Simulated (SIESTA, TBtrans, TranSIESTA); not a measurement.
# 2 layers of 2H-MoTe2 between Pb(111) leads, the lead typed as fcc (relaxed at zero bias, lead layers held): electron transport, part 4 of 6

A study of how the conductance of 2 layers of 2H-MoTe2 between Pb(111) leads, the lead typed as fcc (relaxed at zero bias, lead layers held) changes with the level of theory. The current runs along the third cell vector; the first and last atoms are layers of the leads.

SIESTA 5.4.2, TranSIESTA 5.4.2 and TBtrans 5.4.2; PBE, numerical atomic orbitals (DZP), PseudoDojo norm-conserving files converted to PSML; other levels are named step by step (the session's first sound run).

So far, conductance (G₀): step 5 (T(E) at 0 V, case PBE, DZP) 0.0231; step 7 (case periodic cell) 0.0214. Also open channels of the lead: step 5 1.23.

## (9) Transmission at zero bias, case basis TZP

This step: PBE, numerical atomic orbitals (TZP), PseudoDojo norm-conserving files converted to PSML; open system by non-equilibrium Green functions (TBtrans 5.4.2).

Contents of TBT.fdf:

```
TS.Voltage 0 eV
%block TBT.k
  14 0 0 0.0
  0 14 0 0.0
  0 0 1 0.0
%endblock TBT.k
%block TBT.Contour.line
  from -1.02 eV to 1.02 eV
  delta 0.04 eV
  method mid-rule
%endblock TBT.Contour.line
TBT.T.Bulk true
TBT.DOS.Gf true
TBT.T.Eig 0
TBT.Elecs.Eta 0.0001 eV
%include DEV.fdf
```

Command:

```
> OMP_NUM_THREADS=1 mpirun -n 4 tbtrans TBT.fdf > tzp.tbt0.out
```

What it wrote:

```text
[set-up: chosen lines alone; mixer, timer, moment and ruler lines and repeats of a warning are left out throughout]
                           *  WELCOME TO TBtrans  *
reinit: Reading from file TBT.fdf
reinit: System Label: DEV
tbt: Number of transport k-points = 100
tbt: Electronic temperature (reference)             =  300.0000 K
tbt: No applied bias
tbt:           >> Electrodes <<
tbt: >> Left
tbt:   Chemical shift                               =    0.000000 eV
tbt:   Electronic temperature                       =  300.000000 K
[...]
tbt:   Electronic temperature                       =  300.000000 K
tbt:   Electrode self-energy imaginary Eta          =  0.1000E-03 eV
ts:              >> TBtrans contour <<
 Left principal cell is perfect!
 Right principal cell is perfect!
Region (13): [A]-device
  [ 4 -- 16 ]
  [ 1 -- 3 ]
  [ 4 -- 5 ]
  [ 17 -- 19 ]
  [ 15 -- 16 ]
Region (6): [TRI] device region
tbt: [memory] sum of electrode and sparse: 10.850 MB
tbt: Estimated file size of DEV.TBT.nc: 8.316 MB
[...]
Currents (ensure entire Fermi function window):
Left -> Right, V [V] / I [A]:  0.00000     V /  0.00000     A
Left -> Right, V [V] / P [W]:  0.00000     V /  0.00000     W
```

The job ended after 53 s (4 MPI ranks of Arm Neoverse V1, shared host; peak memory 0.2 GiB).

One spin. Table of transmission by energy, zero at the Fermi level:

```
energy (eV)  transmission
     -1.000        0.0987
     -0.960        0.0224
     -0.880        0.0657
     -0.840        0.0407
     -0.800        0.0424
     -0.720        0.0406
     -0.680        0.0242
     -0.640        0.0210
     -0.560       0.00876
     -0.520       0.00792
     -0.440       0.00753
     -0.400       0.00752
     -0.360       0.00779
     -0.280       0.00897
     -0.240       0.00970
     -0.200        0.0107
     -0.120        0.0136
     -0.080        0.0156
     -0.040        0.0182
      0.000        0.0217
      0.040        0.0266
      0.080        0.0336
      0.120        0.0434
      0.200        0.0798
      0.240         0.113
      0.280         0.196
      0.360         0.238
      0.400         0.273
      0.440         0.332
      0.520         0.514
      0.560         0.510
      0.640         0.594
      0.680         0.552
      0.720         0.593
      0.800         0.621
      0.840         0.639
      0.880         0.619
      0.960         0.537
      1.000         0.552
```

The conductance is 0.0228 G0, 1.5 % under that of the case PBE, DZP. The thermopower is negative, since T(E) rises through the Fermi level. Per area that is a resistance of 0.0621 Ω µm².

## (10) Self-consistent junction, 0 V, case energy shift 0.02 Ry

This step: PBE, numerical atomic orbitals (DZP), PseudoDojo norm-conserving files converted to PSML; open system by non-equilibrium Green functions (TranSIESTA 5.4.2).

Changed here: energy shift 0.02 Ry. The energy shift sets how far the orbitals reach: a smaller one gives longer tails, which matter for tunnelling. The electrode was run again at this level first.

Contents of DEV.fdf:

```
SystemLabel DEV
NumberOfAtoms 19
NumberOfSpecies 3
%block ChemicalSpeciesLabel
  1 82 Pb
  2 52 Te
  3 42 Mo
%endblock ChemicalSpeciesLabel
LatticeConstant 1.0 Ang
%block LatticeVectors
  3.556747 0.000000 0.000000
  1.778374 3.080233 0.000000
  0.000000 0.000000 50.988862
%endblock LatticeVectors
AtomicCoordinatesFormat Ang
%block AtomicCoordinatesAndAtomicSpecies
  0.000000 0.000000 1.452036 1
  1.778374 1.026744 4.356108 1
  3.556747 2.053489 7.260180 1
  -0.000000 0.000001 10.132516 1
  1.778373 1.026744 12.981368 1
  3.556746 2.053487 15.762594 1
  0.000013 -0.000008 18.842474 2
  1.778365 1.026726 20.670051 3
  0.000000 -0.000015 22.490302 2
  1.778342 1.026725 25.599525 2
  0.000011 0.000007 27.419048 3
  1.778369 1.026742 29.246797 2
  3.556748 2.053489 32.323790 1
  0.000001 0.000000 35.107317 1
  1.778374 1.026744 37.957495 1
  3.556748 2.053489 40.848150 1
  0.000000 0.000000 43.728683 1
  1.778374 1.026744 46.632754 1
  3.556747 2.053489 49.536826 1
%endblock AtomicCoordinatesAndAtomicSpecies
XC.Functional GGA
XC.Authors PBE
PAO.BasisSize DZP
PAO.EnergyShift 0.02 Ry
PAO.SplitNorm 0.15
Mesh.Cutoff 300 Ry
ElectronicTemperature 300 K
Spin non-polarized
MaxSCFIterations 200
SCF.MustConverge true
SCF.DM.Tolerance 0.002
SCF.H.Tolerance 0.03 eV
TS.SCF.DM.Tolerance 0.0001
TS.SCF.H.Tolerance 2.205e-04 Ry
SCF.Mixer.Method Pulay
SCF.Mixer.Weight 0.05
SCF.Mixer.History 10
WriteMullikenPop 1
%block kgrid.MonkhorstPack
  8 0 0 0.0
  0 8 0 0.0
  0 0 2 0.0
%endblock kgrid.MonkhorstPack
%block TS.Elecs
  Left
  Right
%endblock TS.Elecs
%block TS.Elec.Left
  HS ELEC.TSHS
  DM-init bulk
  chemical-potential Left
  semi-inf-direction -A3
  electrode-position 1
  bulk true
  Eta 0.0001 eV
  Out-of-core true
  tbt.Out-of-core false
%endblock TS.Elec.Left
%block TS.Elec.Right
  HS ELEC.TSHS
  DM-init bulk
  chemical-potential Right
  semi-inf-direction +A3
  electrode-position end -1
  bulk true
  Eta 0.0001 eV
  Out-of-core true
  tbt.Out-of-core false
%endblock TS.Elec.Right
%block TS.ChemPots
  Left
  Right
%endblock TS.ChemPots
%block TS.ChemPot.Left
  mu V/2
  contour.eq
    begin
      C-Left
      T-Left
    end
%endblock TS.ChemPot.Left
%block TS.Contour.C-Left
  part circle
  from -80.0 eV + V/2 to -10 kT + V/2
  points 40
  method g-legendre
%endblock TS.Contour.C-Left
%block TS.Contour.T-Left
  part tail
  from prev to inf
  points 10
  method g-fermi
%endblock TS.Contour.T-Left
%block TS.ChemPot.Right
  mu -V/2
  contour.eq
    begin
      C-Right
      T-Right
    end
%endblock TS.ChemPot.Right
%block TS.Contour.C-Right
  part circle
  from -80.0 eV - V/2 to -10 kT - V/2
  points 40
  method g-legendre
%endblock TS.Contour.C-Right
%block TS.Contour.T-Right
  part tail
  from prev to inf
  points 10
  method g-fermi
%endblock TS.Contour.T-Right
TS.Elecs.Neglect.Principal true
TS.Contours.Eq.Pole 2.5 eV
%block TS.Contours.nEq
  neq
%endblock TS.Contours.nEq
%block TS.Contour.nEq.neq
  part line
  from -|V|/2 - 5 kT to |V|/2 + 5 kT
  delta 0.02 eV
  method mid-rule
%endblock TS.Contour.nEq.neq
Diag.ParallelOverK true
SaveElectrostaticPotential true
DM.UseSaveDM true
SolutionMethod transiesta
TS.Voltage 0 eV
TS.SCF.dQ.Converge false
TS.Contours.nEq.Eta 0.005 eV
```

Command:

```
> OMP_NUM_THREADS=1 mpirun -n 4 siesta DEV.fdf > short.scf0.out
```

What it wrote:

```text
[...]
initatomlists: Number of atoms, orbitals, and projectors:     19   344   342
siesta: k-grid: Number of k-points = 77
ts: Voltage                                         =    0.0000 Volts
Attempting to read DM, EDM from TSDE file... Failed...
Attempting to read DM from file... Failed...
InitMesh: MESH = 36 x 36 x 540 = 699840
[...]
iscf     Eharris(eV)        E_KS(eV)     FreeEng(eV)     dDmax    Ef(eV) dHmax(eV)
[...]
ts-scf:   15   -43381.286414   -43381.286668   -43381.286668  0.000123 -3.126591  0.012074
[...]
ts-scf:   17   -43381.289512   -43381.288793   -43381.288793  0.000063 -3.126591  0.004296
ts-q:   189.476    41.447     0.541    41.447     0.548  0.115E-01
ts-scf:   18   -43381.289222   -43381.289008   -43381.289008  0.000028 -3.126591  0.002999
[...]
SCF Convergence by DM+H criterion
max |DM_out - DM_in|         :     0.0000278968
max |H_out - H_in|      (eV) :     0.0029994004
     Q(TS) - Q(dev)          :     0.0115369338
SCF cycle converged after 18 iterations
Total charge                  [Q]  :    274.01154
Excess charge                [dQ]  :  1.15369E-02
siesta:         Total =  -40106.119073
siesta:         Fermi =      -3.126591
Job completed
```

Elapsed: 2.8 min, on 4 MPI ranks; peak memory 1.1 GiB.

The open region is not held to a fixed charge; it ends 0.011 electron over neutrality, which is small.

## (11) T(E) at 0 V, case energy shift 0.02 Ry

This step: PBE, numerical atomic orbitals (DZP), PseudoDojo norm-conserving files converted to PSML; open system by non-equilibrium Green functions (TBtrans 5.4.2).

TBT.fdf is that of step 9.

Command:

```
> OMP_NUM_THREADS=1 mpirun -n 4 tbtrans TBT.fdf > short.tbt0.out
```

What it wrote:

```text
[set-up: chosen lines alone; mixer, timer, moment and ruler lines and repeats of a warning are left out throughout]
                           *  WELCOME TO TBtrans  *
reinit: Reading from file TBT.fdf
reinit: System Label: DEV
tbt: Number of transport k-points = 100
tbt: Electronic temperature (reference)             =  300.0000 K
tbt: No applied bias
tbt:           >> Electrodes <<
tbt: >> Left
tbt:   Chemical shift                               =    0.000000 eV
tbt:   Electronic temperature                       =  300.000000 K
[...]
tbt:   Electronic temperature                       =  300.000000 K
tbt:   Electrode self-energy imaginary Eta          =  0.1000E-03 eV
ts:              >> TBtrans contour <<
 Left principal cell is perfect!
 Right principal cell is perfect!
Region (13): [A]-device
  [ 4 -- 16 ]
  [ 1 -- 3 ]
  [ 4 -- 5 ]
  [ 17 -- 19 ]
  [ 15 -- 16 ]
Region (6): [TRI] device region
tbt: [memory] sum of electrode and sparse: 5.476 MB
tbt: Estimated file size of DEV.TBT.nc: 6.759 MB
[...]
Currents (ensure entire Fermi function window):
Left -> Right, V [V] / I [A]:  0.00000     V /  0.00000     A
Left -> Right, V [V] / P [W]:  0.00000     V /  0.00000     W
```

The job ended after 31 s (4 MPI ranks; peak memory 0.2 GiB).

One spin. Transmission against energy, zero at the Fermi level:

```
energy (eV)  transmission
     -1.000        0.0432
     -0.960        0.0214
     -0.880        0.0489
     -0.840        0.0384
     -0.800        0.0534
     -0.720        0.0320
     -0.680        0.0251
     -0.640        0.0156
     -0.560       0.00778
     -0.520       0.00709
     -0.440       0.00671
     -0.400       0.00668
     -0.360       0.00685
     -0.280       0.00785
     -0.240       0.00849
     -0.200       0.00935
     -0.120        0.0117
     -0.080        0.0134
     -0.040        0.0156
      0.000        0.0184
      0.040        0.0226
      0.080        0.0282
      0.120        0.0361
      0.200        0.0661
      0.240        0.0972
      0.280         0.178
      0.360         0.224
      0.400         0.266
      0.440         0.316
      0.520         0.514
      0.560         0.504
      0.640         0.552
      0.680         0.542
      0.720         0.582
      0.800         0.603
      0.840         0.603
      0.880         0.573
      0.960         0.537
      1.000         0.541
```

The conductance is 0.0193 G0, 16 % under that of the case PBE, DZP. The thermopower is negative, since T(E) rises through the Fermi level. Per area that is a resistance of 0.0732 Ω µm².

## (12) Self-consistent junction, 0 V, case basis SZ

This step: PBE, numerical atomic orbitals (SZ), PseudoDojo norm-conserving files converted to PSML; open system by non-equilibrium Green functions (TranSIESTA 5.4.2).

Changed here: basis SZ. A smaller basis is cheaper as a rule and a larger one more complete; the conductance shows what that is worth. The electrode was run again at this level first.

Changes to DEV.fdf since step 10:

```diff
@@ -38,4 +38,4 @@
 XC.Authors PBE
-PAO.BasisSize DZP
-PAO.EnergyShift 0.02 Ry
+PAO.BasisSize SZ
+PAO.EnergyShift 0.01 Ry
 PAO.SplitNorm 0.15
```

Command:

```
> OMP_NUM_THREADS=1 mpirun -n 4 siesta DEV.fdf > sz.scf0.out
```

What it wrote:

```text
[...]
initatomlists: Number of atoms, orbitals, and projectors:     19   173   342
siesta: k-grid: Number of k-points = 77
ts: Voltage                                         =    0.0000 Volts
Attempting to read DM, EDM from TSDE file... Failed...
Attempting to read DM from file... Failed...
InitMesh: MESH = 36 x 36 x 540 = 699840
[...]
iscf     Eharris(eV)        E_KS(eV)     FreeEng(eV)     dDmax    Ef(eV) dHmax(eV)
[...]
ts-scf:   12   -43444.835790   -43444.835141   -43444.835141  0.000049 -3.108674  0.008300
[...]
ts-scf:   14   -43444.834267   -43444.834216   -43444.834216  0.000035 -3.108674  0.003447
ts-q:   189.630    41.634     0.368    41.634     0.374  0.668E-02
ts-scf:   15   -43444.834271   -43444.834246   -43444.834246  0.000048 -3.108674  0.001969
[...]
SCF Convergence by DM+H criterion
max |DM_out - DM_in|         :     0.0000475080
max |H_out - H_in|      (eV) :     0.0019685989
     Q(TS) - Q(dev)          :     0.0066849938
SCF cycle converged after 15 iterations
Total charge                  [Q]  :    274.00668
Excess charge                [dQ]  :  6.68499E-03
siesta:         Total =  -40097.574501
siesta:         Fermi =      -3.108674
Job completed
```

Wall time 36 s (4 MPI ranks); peak memory 0.88 GiB.

The open region is not held to a fixed charge; it ends 0.0067 electron over neutrality, which is small.

## (13) Transmission at zero bias, case basis SZ

This step: PBE, numerical atomic orbitals (SZ), PseudoDojo norm-conserving files converted to PSML; open system by non-equilibrium Green functions (TBtrans 5.4.2).

TBT.fdf is that of step 11.

Command:

```
> OMP_NUM_THREADS=1 mpirun -n 4 tbtrans TBT.fdf > sz.tbt0.out
```

What it wrote:

```text
[set-up: chosen lines alone; mixer, timer, moment and ruler lines and repeats of a warning are left out throughout]
                           *  WELCOME TO TBtrans  *
reinit: Reading from file TBT.fdf
reinit: System Label: DEV
tbt: Number of transport k-points = 100
tbt: Electronic temperature (reference)             =  300.0000 K
tbt: No applied bias
tbt:           >> Electrodes <<
tbt: >> Left
tbt:   Chemical shift                               =    0.000000 eV
tbt:   Electronic temperature                       =  300.000000 K
[...]
tbt:   Electronic temperature                       =  300.000000 K
tbt:   Electrode self-energy imaginary Eta          =  0.1000E-03 eV
ts:              >> TBtrans contour <<
 Left principal cell is perfect!
 Right principal cell is perfect!
Region (13): [A]-device
  [ 4 -- 16 ]
  [ 1 -- 3 ]
  [ 4 -- 5 ]
  [ 17 -- 19 ]
  [ 15 -- 16 ]
Region (7): [TRI] device region
tbt: [memory] sum of electrode and sparse: 1.181 MB
tbt: Estimated file size of DEV.TBT.nc: 3.431 MB
[...]
Currents (ensure entire Fermi function window):
Left -> Right, V [V] / I [A]:  0.00000     V /  0.00000     A
Left -> Right, V [V] / P [W]:  0.00000     V /  0.00000     W
```

Elapsed: 6.7 s, on 4 MPI ranks; peak memory 0.2 GiB.

One spin. Transmission against energy, zero at the Fermi level:

```
energy (eV)  transmission
     -1.000        0.0348
     -0.960        0.0236
     -0.880       0.00684
     -0.840       0.00620
     -0.800        0.0198
     -0.720       0.00537
     -0.680        0.0268
     -0.640       0.00538
     -0.560       0.00502
     -0.520       0.00511
     -0.440       0.00551
     -0.400       0.00580
     -0.360       0.00616
     -0.280       0.00739
     -0.240       0.00855
     -0.200       0.00933
     -0.120        0.0120
     -0.080        0.0140
     -0.040        0.0166
      0.000        0.0207
      0.040        0.0263
      0.080        0.0341
      0.120        0.0440
      0.200        0.0845
      0.240         0.174
      0.280         0.206
      0.360         0.319
      0.400         0.420
      0.440         0.351
      0.520         0.421
      0.560         0.412
      0.640         0.414
      0.680         0.454
      0.720         0.538
      0.800         0.645
      0.840         0.606
      0.880         0.586
      0.960         0.600
      1.000         0.578
```

The conductance is 0.0219 G0, 5.3 % under that of the case PBE, DZP. The thermopower is negative, since T(E) rises through the Fermi level. By hand: Mott's formula S = −(π²k²T/3e) d ln T/dE has the factor 7.33 µV/K × eV at 300 K; T(−0.05 eV) = 0.01592 and T(+0.05 eV) = 0.02823 give a slope of 5.72 per eV and S ≈ -42.0 µV/K, against -44.6 from the full integral. Per area that is a resistance of 0.0646 Ω µm².

## (14) Levels compared

This step: transmission of one junction over levels of basis, functional and code, with cost (SIESTA post-processed).

The levels are set side by side. They share one geometry, unless a row names other leads, so they differ by the settings that each row names.

Times from shared hosts. Ladder, by row:

```
               level  program  T at E_F, sum over listed spins  conductance (G0)  r.m.s. of T(E) from the first row  core-minutes, all zero-bias steps
            PBE, DZP  TBtrans                          0.02195           0.02312                                  0                              41.65
       periodic cell  TBtrans                          0.02033            0.0214                            0.01685                              12.11
           basis TZP  TBtrans                          0.02167           0.02278                           0.005668                              33.93
energy shift 0.02 Ry  TBtrans                          0.01839           0.01932                            0.01558                              13.71
            basis SZ  TBtrans                          0.02071           0.02189                            0.05295                               3.04
```

1e-10 stands for smaller values and for energies where a level's lead has no channel. The transmission by energy, zero at the Fermi level:

```
energy (eV)  PBE, DZP  periodic cell  basis TZP  energy shift 0.02 Ry  basis SZ
     -1.000    0.0860         0.0304     0.0987                0.0432    0.0348
     -0.920    0.0270         0.0223     0.0280                0.0376    0.0102
     -0.800    0.0471         0.0391     0.0424                0.0534    0.0198
     -0.680    0.0289         0.0269     0.0242                0.0251    0.0268
     -0.600    0.0111         0.0129     0.0111               0.00946   0.00501
     -0.520   0.00813        0.00836    0.00792               0.00709   0.00511
     -0.400   0.00768        0.00777    0.00752               0.00668   0.00580
     -0.280   0.00927        0.00896    0.00897               0.00785   0.00739
     -0.200    0.0110         0.0106     0.0107               0.00935   0.00933
     -0.120    0.0139         0.0131     0.0136                0.0117    0.0120
      0.000    0.0220         0.0203     0.0217                0.0184    0.0207
      0.120    0.0437         0.0397     0.0434                0.0361    0.0440
      0.200    0.0806         0.0717     0.0798                0.0661    0.0845
      0.280     0.197          0.180      0.196                 0.178     0.206
      0.400     0.272          0.254      0.273                 0.266     0.420
      0.520     0.521          0.476      0.514                 0.514     0.421
      0.600     0.512          0.505      0.511                 0.518     0.373
      0.640     0.603          0.566      0.594                 0.552     0.414
      0.680     0.553          0.554      0.552                 0.542     0.454
      0.800     0.623          0.638      0.621                 0.603     0.645
      0.920     0.539          0.563      0.534                 0.516     0.574
      1.000     0.551          0.553      0.552                 0.541     0.578
```

[end of part 4 of 6]

[Logs are printed without paths, hosts, clocks, repeated set-up lines and the standing remarks that a program may print on its own settings, such as how far it seeks lower states.]

[Hosts, paths, dates, database ids (printed as entryN), source tags and the programs' standing remarks are cut or masked in the printed files.]

[The hand estimate by Mott's formula is printed only where it lies within 25 % of the full integral.]
